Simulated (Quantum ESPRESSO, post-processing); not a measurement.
# 2H-MoSSe, 2 layers, AA' stacking, stepped through the field along the normal, part 4 of 4

Aim: how the results for 2H-MoSSe, 2 layers, AA' stacking change with the field along the normal.

Quantum ESPRESSO 7.5; plane-wave DFT, PBE, GBRV ultrasoft pseudopotentials.

So far. Step 2 (Relaxing cell and ions of the reference):  The last row is no step: it is a fresh SCF in the final cell with a new plane-wave basis, +0 meV from the row before. Step 5 (Band structure, 0 V/Å): Along this path the valence top lies at Γ and the conduction bottom at K.

**7. Self-consistent run, 0.4 V/Å**

m9.scf.in

```
&control
  prefix = 'm9.scf'
  outdir = './out'
  pseudo_dir = './pseudo'
  calculation = 'scf'
  tprnfor = .true.
  tefield = .true.
  dipfield = .true.
/
&system
  ibrav = 0
  nat = 6
  ntyp = 3
  ecutwfc = 40
  ecutrho = 200
  occupations = 'smearing'
  smearing = 'fd'
  degauss = 0.002
  edir = 3
  emaxpos = 0.97
  eopreg = 0.04
  eamp = 0.00777876
  nbnd = 32
/
&electrons
  conv_thr = 1e-09
  mixing_beta = 0.4
  electron_maxstep = 120
  mixing_mode = 'plain'
  startingpot = 'file'
/
ATOMIC_SPECIES
  Se  78.9710  se_pbe_v1.uspp.F.UPF
  Mo  95.9500  mo_pbe_v1.uspp.F.UPF
  S   32.0600  s_pbe_v1.4.uspp.F.UPF
CELL_PARAMETERS angstrom
  3.21630640700000 0.00000000000000 0.00000000000000
  -1.60815320300000 2.78540305400000 0.00000000000000
  0.00000000000000 0.00000000000000 26.98614275600000
ATOMIC_POSITIONS crystal
  Se  0.333333333300 0.666666666700 0.324020197200
  Mo  0.000000000000 0.000000000000 0.387343434600
  S   0.333333333300 0.666666666700 0.444095586300
  Se  0.000000000000 0.000000000000 0.556469625100
  Mo  0.333333333300 0.666666666700 0.619791850600
  S   0.000000000000 0.000000000000 0.676571693700
K_POINTS automatic
  12 12 1 0 0 0
```

Run with:

```console
cp -r out/m0.scf.save out/m9.scf.save
OMP_NUM_THREADS=1 mpirun -n 4 pw.x -nk 4 -in m9.scf.in > m9.scf.out
```

The log of the run:

```text
[banner, memory and clock lines left out]
Program PWSCF v.7.5 starts
[...]
number of electrons       =        52.00
     number of Kohn-Sham states=           32
     kinetic-energy cutoff     =      40.0000  Ry
     charge density cutoff     =     200.0000  Ry
[...]
number of k points=    74  Fermi-Dirac smearing, width (Ry)=  0.0020
[...]
Dense  grid:    78091 G-vectors     FFT dimensions: (  27,  27, 240)
[...]
The initial density is read from file :
[...]
negative rho (up, down):  3.262E-03 0.000E+00
[...]
Starting wfcs are   42 randomized atomic wfcs
[...]
negative rho (up, down):  1.603E-03 0.000E+00
[...]
estimated scf accuracy    <      24.39649910 Ry
[...]
negative rho (up, down):  3.108E-05 0.000E+00
[...]
estimated scf accuracy    <    4887.19917657 Ry
[...]
negative rho (up, down):  1.354E-05 0.000E+00
[...]
estimated scf accuracy    <     620.07420301 Ry
[...]
negative rho (up, down):  1.602E-05 0.000E+00
[...]
estimated scf accuracy    <       4.86406569 Ry
[...]
negative rho (up, down):  1.731E-05 0.000E+00
[...]
estimated scf accuracy    <       0.35275612 Ry
[...]
negative rho (up, down):  2.481E-05 0.000E+00
[...]
estimated scf accuracy    <       0.18081894 Ry
[...]
negative rho (up, down):  3.807E-05 0.000E+00
[...]
estimated scf accuracy    <       0.15268231 Ry
[...]
negative rho (up, down):  5.673E-05 0.000E+00
[...]
estimated scf accuracy    <       0.13711926 Ry
[...]
negative rho (up, down):  8.438E-05 0.000E+00
[...]
estimated scf accuracy    <       0.12476856 Ry
[...]
negative rho (up, down):  1.244E-03 0.000E+00
[...]
estimated scf accuracy    <       0.10404924 Ry
[...]
negative rho (up, down):  2.086E-03 0.000E+00
[...]
estimated scf accuracy    <       0.05484364 Ry
[...]
negative rho (up, down):  1.972E-03 0.000E+00
[...]
estimated scf accuracy    <       0.03632646 Ry
[...]
negative rho (up, down):  7.090E-03 0.000E+00
[...]
estimated scf accuracy    <       0.03451626 Ry
[...]
negative rho (up, down):  4.417E-03 0.000E+00
[...]
estimated scf accuracy    <       0.00939171 Ry
[...]
negative rho (up, down):  3.060E-03 0.000E+00
[...]
estimated scf accuracy    <       0.00346314 Ry
[...]
negative rho (up, down):  3.161E-03 0.000E+00
[...]
estimated scf accuracy    <       0.00019941 Ry
[...]
negative rho (up, down):  3.222E-03 0.000E+00
[...]
estimated scf accuracy    <       0.00011836 Ry
[...]
negative rho (up, down):  3.284E-03 0.000E+00
[...]
estimated scf accuracy    <       0.00002041 Ry
[...]
negative rho (up, down):  3.223E-03 0.000E+00
[...]
estimated scf accuracy    <       0.00001515 Ry
[...]
negative rho (up, down):  3.233E-03 0.000E+00
[...]
estimated scf accuracy    <       0.00000079 Ry
[...]
negative rho (up, down):  3.243E-03 0.000E+00
[...]
estimated scf accuracy    <       0.00000002 Ry
[...]
negative rho (up, down):  3.244E-03 0.000E+00
[...]
estimated scf accuracy    <          5.4E-09 Ry
[...]
negative rho (up, down):  3.246E-03 0.000E+00
[...]
estimated scf accuracy    <          1.2E-09 Ry
[...]
negative rho (up, down):  3.245E-03 0.000E+00
[...]
Computed dipole along edir(3) :
        Dipole                0.2743 Ry au,          0.6973 Debye
        Dipole field          0.0021 Ry au,
        E field amplitude [Ha a.u.]:  7.7788E-03
        Potential amp.        0.5547 Ry
        Total length         48.9566 bohr
[...]
the Fermi energy is     2.7841 ev
!    total energy              =    -414.41829650 Ry
     estimated scf accuracy    <          4.4E-10 Ry
     smearing contrib. (-TS)   =      -0.00000003 Ry
     internal energy E=F+TS    =    -414.41829647 Ry
[...]
one-electron contribution =   -3073.16529714 Ry
     hartree contribution      =    1542.94934494 Ry
     xc contribution           =    -115.18104332 Ry
     ewald contribution        =    1230.98238733 Ry
     electric field correction =      -0.00368827 Ry
     convergence has been achieved in  24 iterations
     negative rho (up, down):  3.245E-03 0.000E+00
[...]
Total force =     0.008171     Total SCF correction =     0.000153
[...]
```

Elapsed: 4.4 min, on 4 MPI ranks of Arm Neoverse V1, shared host; peak memory 0.77 GiB; 18 min of CPU time.

This step gave:

```
free energy                          : -5638.4482 eV
Fermi energy                         : 2.784 eV
dipole along the normal              : 0.1452 e·Å
valence top, on the run's zero       : 2.507 eV
conduction bottom, on the run's zero : 3.107 eV
gap by band count                    : 0.6005 eV
```

**8. SCF with pw.x, -0.4 V/Å**

m10.scf.in, as its differences from the input of step 7:

```diff
@@ -1,3 +1,3 @@
 &control
-  prefix = 'm9.scf'
+  prefix = 'm10.scf'
   outdir = './out'
@@ -21,3 +21,3 @@
   eopreg = 0.04
-  eamp = 0.00777876
+  eamp = -0.00777876
   nbnd = 32
```

Run with:

```console
cp -r out/m0.scf.save out/m10.scf.save
OMP_NUM_THREADS=1 mpirun -n 4 pw.x -nk 4 -in m10.scf.in > m10.scf.out
```

The log of the run:

```text
[banner, memory and clock lines left out]
Program PWSCF v.7.5 starts
[...]
number of electrons       =        52.00
     number of Kohn-Sham states=           32
     kinetic-energy cutoff     =      40.0000  Ry
     charge density cutoff     =     200.0000  Ry
[...]
number of k points=    74  Fermi-Dirac smearing, width (Ry)=  0.0020
[...]
Dense  grid:    78091 G-vectors     FFT dimensions: (  27,  27, 240)
[...]
The initial density is read from file :
[...]
negative rho (up, down):  3.262E-03 0.000E+00
[...]
Starting wfcs are   42 randomized atomic wfcs
[...]
negative rho (up, down):  3.228E-03 0.000E+00
[...]
estimated scf accuracy    <       0.53099678 Ry
[...]
negative rho (up, down):  1.827E-03 0.000E+00
[...]
estimated scf accuracy    <     519.37107059 Ry
[...]
negative rho (up, down):  1.713E-03 0.000E+00
[...]
estimated scf accuracy    <       1.68752121 Ry
[...]
negative rho (up, down):  1.715E-03 0.000E+00
[...]
estimated scf accuracy    <       0.06093430 Ry
[...]
negative rho (up, down):  1.717E-03 0.000E+00
[...]
estimated scf accuracy    <       0.06822547 Ry
[...]
negative rho (up, down):  1.725E-03 0.000E+00
[...]
estimated scf accuracy    <       0.06015837 Ry
[...]
negative rho (up, down):  1.735E-03 0.000E+00
[...]
estimated scf accuracy    <       0.05246131 Ry
[...]
negative rho (up, down):  1.769E-03 0.000E+00
[...]
estimated scf accuracy    <       0.04546704 Ry
[...]
negative rho (up, down):  1.816E-03 0.000E+00
[...]
estimated scf accuracy    <       0.03547935 Ry
[...]
negative rho (up, down):  1.946E-03 0.000E+00
[...]
estimated scf accuracy    <       0.02787909 Ry
[...]
negative rho (up, down):  3.793E-03 0.000E+00
[...]
estimated scf accuracy    <       0.01697877 Ry
[...]
negative rho (up, down):  3.857E-03 0.000E+00
[...]
estimated scf accuracy    <       0.00024282 Ry
[...]
negative rho (up, down):  3.471E-03 0.000E+00
[...]
estimated scf accuracy    <       0.00007456 Ry
[...]
negative rho (up, down):  3.332E-03 0.000E+00
[...]
estimated scf accuracy    <       0.00001774 Ry
[...]
negative rho (up, down):  3.285E-03 0.000E+00
[...]
estimated scf accuracy    <       0.00000147 Ry
[...]
negative rho (up, down):  3.259E-03 0.000E+00
[...]
estimated scf accuracy    <       0.00000066 Ry
[...]
negative rho (up, down):  3.248E-03 0.000E+00
[...]
estimated scf accuracy    <       0.00000005 Ry
[...]
negative rho (up, down):  3.248E-03 0.000E+00
[...]
estimated scf accuracy    <          4.7E-09 Ry
[...]
negative rho (up, down):  3.248E-03 0.000E+00
[...]
estimated scf accuracy    <          1.4E-09 Ry
[...]
negative rho (up, down):  3.248E-03 0.000E+00
[...]
Computed dipole along edir(3) :
        Dipole               -0.5361 Ry au,         -1.3626 Debye
        Dipole field         -0.0041 Ry au,
        E field amplitude [Ha a.u.]: -7.7788E-03
        Potential amp.       -0.3573 Ry
        Total length         48.9566 bohr
[...]
the Fermi energy is     2.7274 ev
!    total energy              =    -414.42238421 Ry
     estimated scf accuracy    <          3.5E-10 Ry
     smearing contrib. (-TS)   =      -0.00000000 Ry
     internal energy E=F+TS    =    -414.42238421 Ry
[...]
one-electron contribution =   -3073.38920113 Ry
     hartree contribution      =    1543.17393151 Ry
     xc contribution           =    -115.18337521 Ry
     ewald contribution        =    1230.98238733 Ry
     electric field correction =      -0.00612672 Ry
     convergence has been achieved in  20 iterations
     negative rho (up, down):  3.248E-03 0.000E+00
[...]
Total force =     0.007911     Total SCF correction =     0.000081
[...]
```

Wall time 3.3 min (4 MPI ranks); peak memory 0.84 GiB.

Read from the output:

| Quantity | Value |
| --- | --- |
| free energy | -5638.5038 eV |
| Fermi energy | 2.727 eV |
| dipole along the normal | -0.2837 e·Å |
| valence top, on the run's zero | 2.215 eV |
| conduction bottom, on the run's zero | 3.314 eV |
| gap by band count | 1.099 eV |

**9. The series side by side**

The series in one table, energies over the lowest:

```csv
the field along the normal,dipole (e Å),gap along the path (eV),"upper vacuum line at the top atoms, over the zero (eV)","lower vacuum line at the bottom atoms, over the zero (eV)",energy (eV)
-0.4 V/Å,-0.2837,1.099,6.177,4.253,0.0000
-0.3 V/Å,-0.2302,1.06,6.105,4.31,0.0257
-0.2 V/Å,-0.1767,1.013,6.03,4.364,0.0460
-0.1 V/Å,-0.1232,0.9536,5.951,4.414,0.0610
-0.05 V/Å,-0.09641,0.9214,5.91,4.439,0.0665
0 V/Å,-0.06962,0.8883,5.869,4.463,0.0707
0.05 V/Å,-0.04283,0.8542,5.827,4.486,0.0735
0.1 V/Å,-0.01603,0.8195,5.784,4.509,0.0750
0.2 V/Å,0.0376,0.7477,5.698,4.554,0.0739
0.3 V/Å,0.09133,0.6748,5.609,4.6,0.0674
0.4 V/Å,0.1452,0.6002,5.52,4.646,0.0556
```

**10. Worked from the printed numbers**

4πα/A = 180.95 × 0.5359 e Å²/V / 8.959 Å² = 10.82 Å.

In linear response the energy changes by −(p₀ + p)E/2: at 0.2 V/Å, −(-0.0696 + 0.0376) × 0.2/2 = 0.0032 eV; the runs give 0.0032 eV.

**11. Outcome**

| Quantity | Value |
| --- | --- |
| 4πα/A from the weak fields | 10.82 Å |
| gap along the path, at -0.4 V/Å and at 0.4 V/Å | 1.10, 0.60 eV |
| upper vacuum line at the top atoms, over the zero, at -0.4 V/Å and at 0.4 V/Å | 6.18, 5.52 eV |
| lower vacuum line at the bottom atoms, over the zero, at -0.4 V/Å and at 0.4 V/Å | 4.25, 4.65 eV |

**Reading.** The series holds 11 members; 4πα/A from the weak fields: 10.82 Å (PBE, GBRV ultrasoft). The strongest fields leave the weak-field line by 0.2 % of the induced dipole. From -0.4 V/Å to 0.4 V/Å the gap along the path falls from 1.10 to 0.60 eV. From -0.4 V/Å to 0.4 V/Å the upper vacuum line at the top atoms, over the zero falls from 6.18 to 5.52 eV. From -0.4 V/Å to 0.4 V/Å the lower vacuum line at the bottom atoms, over the zero rises from 4.25 to 4.65 eV. Ions are held; semilocal gaps are too small; in strong fields empty levels can belong to the vacuum; one stacking.

[Logs are printed without paths, hosts, clocks, repeated set-up lines and the standing remarks that a program may print on its own settings, such as how far it seeks lower states.]

[Hosts, paths, dates, database ids (printed as entryN), source tags and the programs' standing remarks are cut or masked in the printed files.]

[Maps of the electrostatic potential energy from the unnamed code leave out the sawtooth potential of an applied field or a dipole correction, so their vacuum need not be flat; planar profiles and work functions include it.]
